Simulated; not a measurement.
## Simulated STM of Mo(110)-(2x2)-Co surface alloy: cost of one run

Plane-wave DFT, PBEsol, built-in PAW; Tersoff-Hamann images. The cell holds 16 atoms.

File input.yaml:

```yaml
crystal:
  lattice:
    - [5.4559600438, 0.0, 0.0]
    - [1.8186533479, 5.1439284598, 0.0]
    - [0.0, 0.0, 23.9821590822]
  atoms:
    - { symbol: Mo, position: [0.0, 0.0, 0.35443014] }
    - { symbol: Mo, position: [0.0, 0.5, 0.35443014] }
    - { symbol: Mo, position: [0.5, 0.0, 0.35443014] }
[... 7 atom lines left out ...]
    - { symbol: Mo, position: [0.4953488635, 0.0046511365, 0.5388573063] }
    - { symbol: Mo, position: [0.5042440961, 0.5042440961, 0.5402876019] }
    - { symbol: Mo, position: [0.25, 0.25, 0.6250740409] }
    - { symbol: Mo, position: [0.25, 0.75, 0.6257991891] }
    - { symbol: Mo, position: [0.75, 0.25, 0.6257991891] }
    - { symbol: Co, position: [0.75, 0.75, 0.6180232451], spin: 2.0 }
magnetization:
  spin_polarized: true
kpoints:
  mp_grid: { grid: [12, 12, 1] }
hamiltonian:
  xc: pbesol
scf:
  occupations: { method: fermi_dirac, width: 0.05 }
  convergence: { dr2_threshold: 1.0e-09 }
  n_extra_bands: 16
  algorithm: density_mixing
efield:
  axis: 3
  dipole_correction: true
  ramp_position: 0.97
  ramp_width: 0.06
output:
  band_densities: [{ e_range: [-1.0, 0] }, { e_range: [0, 1.0] }]
  write_potential: true
  write_density: true
  volumetric_format: npy
basis:
  ecutwfc: "250 eV"
```

Started as:

```console
$ dft run input.yaml --threads 4 --pin off --max-ram 12288MiB --backend cpu --events-out ev --progress --plain --runs-dir out
```

For reference, a run of the same kind (16 atoms, 43 k-points, 145 bands, 13,133 plane waves and two spins; 17 SCF cycles) took 12 min and 8.1 GiB on the same hardware.

Q: Estimate wall time and peak memory on 4 threads of Arm Neoverse V1, shared host.

A cutoff of 250 eV is a sphere of radius 8.1 Å⁻¹, so a cell of 673 Å³ holds about V·G³/6π² = 6,041 plane waves. Symmetry cuts the 12×12×1 mesh from 144 to 43 points. The run has 43 k-points, 130 bands, 5,983 plane waves and two spins. Taking the work of a cycle as k-points × spins × bands × plane waves, that is 0.41 times the reference, or 4.9 min at the reference's 17 cycles. The run needed 23 SCF cycles, which makes it about 6.6 min. One copy of the wavefunctions takes 1 GiB at 16 bytes a coefficient, against 2.4 GiB in the reference; grids, projectors and work arrays come on top. Measured: about 10 min, with a peak of 3.6 GiB. The run took longer than this simple count says.

[Logs are printed without paths, hosts, clocks, repeated set-up lines and the standing remarks that a program may print on its own settings, such as how far it seeks lower states.]

[Hosts, paths, dates, database ids (printed as entryN), source tags and the programs' standing remarks are cut or masked in the printed files.]
